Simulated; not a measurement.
# GeCl2 (built on the sites of a database entry of GeI2): from the cell to its phonons, part 2 of 3

Aim: the vibrations of GeCl2 (built on the sites of a database entry of GeI2), their spectra, and whether the structure is stable.

DFT PBEsol, scalar-relativistic, plane waves, PAW.

So far. Step 4 (Relaxing to small forces for the phonons): The largest force component left is 0.0067 meV/Å and the pressure is 0.000 GPa, within the tolerances set. The cell now holds 29.14 Å³/atom. The relaxed cell has a = 3.702, c = 7.364 Å (conventional setting).

The structure was built from a prototype and need not be the compound's stable phase.

### 5. Zone-centre response

The zone centre comes first: it holds the modes that light can see, as far as symmetry allows. The response to a homogeneous field gives the Born charges and the dielectric tensor, and its change with displacement the Raman tensors.

input.yaml

```yaml
crystal:
  lattice:
    - [3.7024191924, 3.0466e-06, 0.0]
    - [-1.8512122346, 3.2063875528, 0.0]
    - [0.0, 0.0, 7.3641441205]
  atoms:
    - { symbol: Ge, position: [0.0, 0.0, 0.0] }
    - { symbol: Cl, position: [0.3333333333, 0.6666666667, 0.2215511857] }
    - { symbol: Cl, position: [0.3333333333, 0.6666666667, 0.7784488143] }
kpoints:
  mp_grid: { grid: [6, 6, 4] }
hamiltonian:
  xc: pbesol
scf:
  occupations: { method: fixed }
output:
  eigenvalues: true
phonons:
  method: dfpt
  dielectric: true
  rigid_motions: translations
  raman: true
```

The run is started by

```console
dft run input.yaml --threads 4 --pin off --max-ram 7168MiB --backend cpu --events-out ev --progress --plain --runs-dir out
```

Numbers of over 12 decimals in the logs are rounded to 6 here.

Output:

```text
[...]
Crystal: 3 atoms, lattice volume = 87.423 Å³
Basis set: ecut = 420 eV, 1741 PW (Γ), exchange–correlation on 50×50×100 points (8 copies of the dense FFT grid, shifted against one another)
Bands: 18, of which v1, the nominal top of the filled ones, is band 14 counted from 1 (13 counted from 0)
Symmetry: 12 space group operations
k-points: 47 of 144 (irreducible under 2 space group operations, time reversal used)
[...]
SCF iter   1: F=—  HF=-6377.035681 eV  |F-HF|=—  |Δ(HF+E_count)|=         —  Δρ=4.29e-3  dr2=2.35e-2  ethr=1.77e-3  ⟨swp⟩=4.3  Hψ=3579  notcnv=0  defer=58
[...]
SCF iter   9: F=-6377.028267 eV  HF=-6377.028267 eV  |F-HF|=3.09e-11  |Δ(HF+E_count)|=   2.29e-9  Δρ=1.29e-7  dr2=1.53e-11  ethr=1.00e-12  ⟨swp⟩=10.1  Hψ=5405  notcnv=0
SCF 1 converged in 9 iterations: F = -6377.028267 eV  dr2 = 1.53e-11
[...]
DFPT response loops at Γ: preconditioner auto → none (the input reference at scf.mixing.eps_inf says where Resta's filter doesn't serve); β = 0.50; Broyden in place of MSR1
── the response to a field inside a basis, on 12×12×6 k-points: an SCF that follows is theirs, and a resumed run solves both again ──
Bands: 15, of which v1, the nominal top of the filled ones, is band 14 counted from 1 (13 counted from 0)
k-points: 126 of 864 (irreducible under 4 space group operations, time reversal used)
[...]
Eigensolver: Dense (126 Hₖ)
SCF iter   1: F=—  HF=-6377.024583 eV  |F-HF|=—  |Δ(HF+E_count)|=         —  Δρ=1.13e-4  dr2=2.40e-6  ethr=1.00e-1
[...]
SCF iter   7: F=-6377.024583 eV  HF=-6377.024583 eV  |F-HF|=1.09e-11  |Δ(HF+E_count)|=  5.37e-11  Δρ=5.08e-8  dr2=5.27e-12  ethr=1.00e-12
SCF 1 converged in 7 iterations: F = -6377.024583 eV  dr2 = 5.27e-12
[...]
SCF converged after 9 iterations
Free energy (F): -6377.028267 eV
[...]
Internal energy: -6377.028267 eV  (E = F + TS)
E sigma→0 (E₀):  -6377.028267 eV
Fermi energy:    1.835490 eV
[...]
--- Band table (eV; the first three rows and the last of 47) ---
  k-point 0: bands = [... 10 lower, 0.1356, 0.6820, 0.6820, 1.0346, 5.3262, 6.1293, 6.1293, 9.1670]
  k-point 1: bands = [... 10 lower, 0.1426, 0.6729, 0.6729, 1.2173, 5.2140, 6.1340, 6.1340, 9.5165]
  k-point 2: bands = [... 10 lower, 0.1498, 0.6636, 0.6636, 1.3605, 5.1091, 6.1387, 6.1387, 9.9383]
  k-point 46: bands = [... 10 lower, -1.3246, -0.1672, 0.5455, 1.5312, 4.7527, 6.4360, 6.6785, 10.3618]
--- Phonons (Γ-DFPT): 4 representative perturbations + reference, on 47 of 144 k-points (Σ response iterations 14) ---
  k mesh reduced under 2 symmetry operations, with k and −k counted as one. Each operation leaves every solved perturbation unchanged. A smaller set is not considered because the run solves the response to a homogeneous field
  ASR residual: 2.775e-4 → 0.000e0 eV/Å²; symmetrization residual: 1.123e-4 eV/Å²
  ASR residual per site (eV/Å²): 1.08e-4 2.78e-4 2.78e-4
  Γ frequencies (cm⁻¹): 0.00 0.00 0.00 82.33 82.33 103.29 103.29 231.67 266.12
  ε∞ (high-frequency dielectric tensor):
        4.611230     0.000000     0.000000
        0.000000     4.611230    -0.000000
        0.000000    -0.000000     2.741119
  ε⁰ (static dielectric tensor: ions relaxed, cell fixed):
       33.786629     0.000000    -0.000000
        0.000000    33.786629     0.000000
       -0.000000     0.000000     3.135294
  ε⁰ − ε∞ (ionic part):
       29.175399     0.000000    -0.000000
        0.000000    29.175399     0.000000
       -0.000000     0.000000     0.394175
  softest optical mode at Γ: 82.33 cm⁻¹; the repairs (sum rule, projections) moved no ω² at Γ by more than (3.14 cm⁻¹)²
  Born effective charges Z* (e; rows j = field, columns β = displacement):
    site 0:
         3.55021    0.00000   -0.00000
         0.00000    3.55021   -0.00000
         0.00000   -0.00000    1.33395
    site 1:
        -1.77511   -0.00000   -0.00000
        -0.00000   -1.77511   -0.00000
        -0.00000   -0.00000   -0.66698
    site 2:
        -1.77511   -0.00000    0.00000
        -0.00000   -1.77511    0.00000
         0.00000    0.00000   -0.66698
  Z* charge neutrality: 1.160e-3 e pre-enforcement
  solved inside a basis spanned on kpoints, on 12×12×6 k-points: ε∞ is read to err by 1.2e-2, Z* by 1.5e-2 e (field_mesh: kpoints solves on kpoints); Z* is corrected for what the basis lacks
  Raman tensors (in the event stream and the table raman_tensors.tsv): an entry may err by 1.5e-2 Å², one of the second-order susceptibility by 5.8e-2 pm/V (basis, points and sum rule); their sum over the sites missed zero by 8.299e-5 Å² ahead of its enforcement
  optical modes at Γ without the LO–TO term, one row a degenerate level:
      ω (cm⁻¹)  modes    IR ((D/Å)²/amu)  static Raman (Å⁴/amu)  depolarisation
         82.33      2            16.2099                98.3226           0.750
        103.29      2             0.0000                 0.5138           0.750
        231.67      1             0.0000                46.2635           0.095
        266.12      1             1.1443                 0.0000               —
  optical modes at Γ + LO–TO along q̂ = [1.0000, 0.0000, 0.0000]:
      ω (cm⁻¹)  modes    IR ((D/Å)²/amu)  static Raman (Å⁴/amu)  depolarisation
         82.33      1             8.1050                49.1613           0.750
        103.29      2             0.0000                 0.5138           0.750
        222.84      1             8.1050                 1.2941           0.750
        231.67      1             0.0000                46.2635           0.095
        266.12      1             1.1443                 0.0000               —
  optical modes at Γ + LO–TO along q̂ = [0.0000, 1.0000, 0.0000]:
      ω (cm⁻¹)  modes    IR ((D/Å)²/amu)  static Raman (Å⁴/amu)  depolarisation
         82.33      1             8.1050                49.1613           0.750
        103.29      2             0.0000                 0.5138           0.750
        222.84      1             8.1050                 1.2941           0.750
        231.67      1             0.0000                46.2635           0.095
        266.12      1             1.1443                 0.0000               —
  optical modes at Γ + LO–TO along q̂ = [0.0000, 0.0000, 1.0000]:
      ω (cm⁻¹)  modes    IR ((D/Å)²/amu)  static Raman (Å⁴/amu)  depolarisation
         82.33      2            16.2099                98.3226           0.750
        103.29      2             0.0000                 0.5138           0.750
        231.67      1             0.0000                46.2635           0.095
        284.62      1             1.1443                 0.0000               —
```

Wall time 4.3 min (4 threads of Arm Neoverse V1, shared host); peak memory 1.6 GiB; 17 min of CPU time.

This step gave:

* sum-rule residual before enforcement: 2.78e-4 eV/Å²
* miss of the charge sum rule: 0.001160 e
* estimated error of the dielectric tensor: 0.01211
* estimated error of the Born charges: 0.01500 e
* point group: -6m2
* highest optical mode at the zone centre (no LO-TO term): 266.1 cm⁻¹
* lowest optical zone-centre mode: 82.33 cm⁻¹
* mean high-frequency dielectric constant: 3.988
* largest Born charge (third of the trace): 2.811 e
* mean static dielectric constant: 23.57
* top of the zone-centre spectrum with the field: 284.6 cm⁻¹

Without the LO-TO term. Patterns of degenerate modes are one choice out of their space. The modes at Γ (shares of kinetic energy by element, %):

| mode | frequency (cm⁻¹) | symmetry | Ge % | Cl % |
| --- | --- | --- | --- | --- |
| 1 | 0.0 | acoustic | 51 | 49 |
| 2 | 0.0 | acoustic | 51 | 49 |
| 3 | 0.0 | acoustic | 51 | 49 |
| 4 | 82.3 | E' | 49 | 51 |
| 5 | 82.3 | E' | 49 | 51 |
| 6 | 103.3 | E'' | 0 | 100 |
| 7 | 103.3 | E'' | 0 | 100 |
| 8 | 231.7 | A1' | 0 | 100 |
| 9 | 266.1 | A2'' | 49 | 51 |

Displacements in mode 4 (82.3 cm⁻¹), the largest set to 1:
```
Ge1  0.00  0.98  0.00
Cl2  0.00 -1.00  0.00
Cl3  0.00 -1.00  0.00
```

Displacements in mode 6 (103.3 cm⁻¹), the largest set to 1:
```
Ge1  0.00  0.00  0.00
Cl2  0.25 -1.00  0.00
Cl3 -0.25  1.00  0.00
```

Optical modes at the zone centre, without and with the macroscopic field of the longitudinal modes; each column is sorted by frequency, so a row need not hold one and the same mode. Modes with and without the field, by row:

| rank among optical modes | no field (cm⁻¹) | q along (1, 0, 0) (cm⁻¹) | q along (0, 0, 1) (cm⁻¹) |
| --- | --- | --- | --- |
| 1 | 82.3 | 82.3 | 82.3 |
| 2 | 82.3 | 103.3 | 82.3 |
| 3 | 103.3 | 103.3 | 103.3 |
| 4 | 103.3 | 222.8 | 103.3 |
| 5 | 231.7 | 231.7 | 231.7 |
| 6 | 266.1 | 266.1 | 284.6 |

Born charge (rows field, columns displacement) (e), principal values of the symmetric part by kind of site:

| atom | atoms with these values | low | middle | high | mean |
| --- | --- | --- | --- | --- | --- |
| Ge1 | 1 | 1.33 | 3.55 | 3.55 | 2.81 |
| Cl2 | 2 | -1.78 | -1.78 | -0.67 | -1.41 |

In full for Cl2:

```
-1.78  0.00  0.00
 0.00 -1.78  0.00
 0.00  0.00 -0.67
```

High-frequency dielectric tensor:

```
4.61 0.00 0.00
0.00 4.61 0.00
0.00 0.00 2.74
```

Static dielectric tensor (ions relaxed, fixed cell):

```
33.79  0.00  0.00
 0.00 33.79  0.00
 0.00  0.00  3.14
```

Transverse modes. Infrared lines, with heights relative to the strongest:

| position (cm⁻¹) | label | relative intensity |
| --- | --- | --- |
| 82 | E' | 100 |
| 103 | E'' | 0.0 |
| 232 | A1' | 0.0 |
| 266 | A2'' | 7.1 |

Activity x (w_L - w)^4 (n + 1)/w, 532 nm, 300 K; modes without the macroscopic field alone. Raman lines, with heights relative to the strongest:

| position (cm⁻¹) | label | relative intensity |
| --- | --- | --- |
| 82 | E' | 100 |
| 103 | E'' | 0.3 |
| 232 | A1' | 7.9 |
| 266 | A2'' | 0.0 |

Static second-order susceptibility (pm/V), twice the coefficient d of second-harmonic generation. Second order susceptibility, by row:

| field along | xx | yy | zz | yz | xz | xy |
| --- | --- | --- | --- | --- | --- | --- |
| x | 0 | 0 | 0 | 0 | 0 | -34.63 |
| y | -34.63 | 34.63 | 0 | 0 | 0 | 0 |
| z | 0 | 0 | 0 | 0 | 0 | 0 |

Before it was imposed, the acoustic sum rule was missed by 2.8e-4 eV/Å² and the charge sum rule by 0.0012 e. Small misses are needed for a sound result but don't prove that mesh and cutoff are converged. The lowest optical mode is real, 82.3 cm⁻¹.

(Continued in part 3 of 3.)

[Logs are printed without paths, hosts, clocks, repeated set-up lines and the standing remarks that a program may print on its own settings, such as how far it seeks lower states.]

[Hosts, paths, dates, database ids (printed as entryN), source tags and the programs' standing remarks are cut or masked in the printed files.]
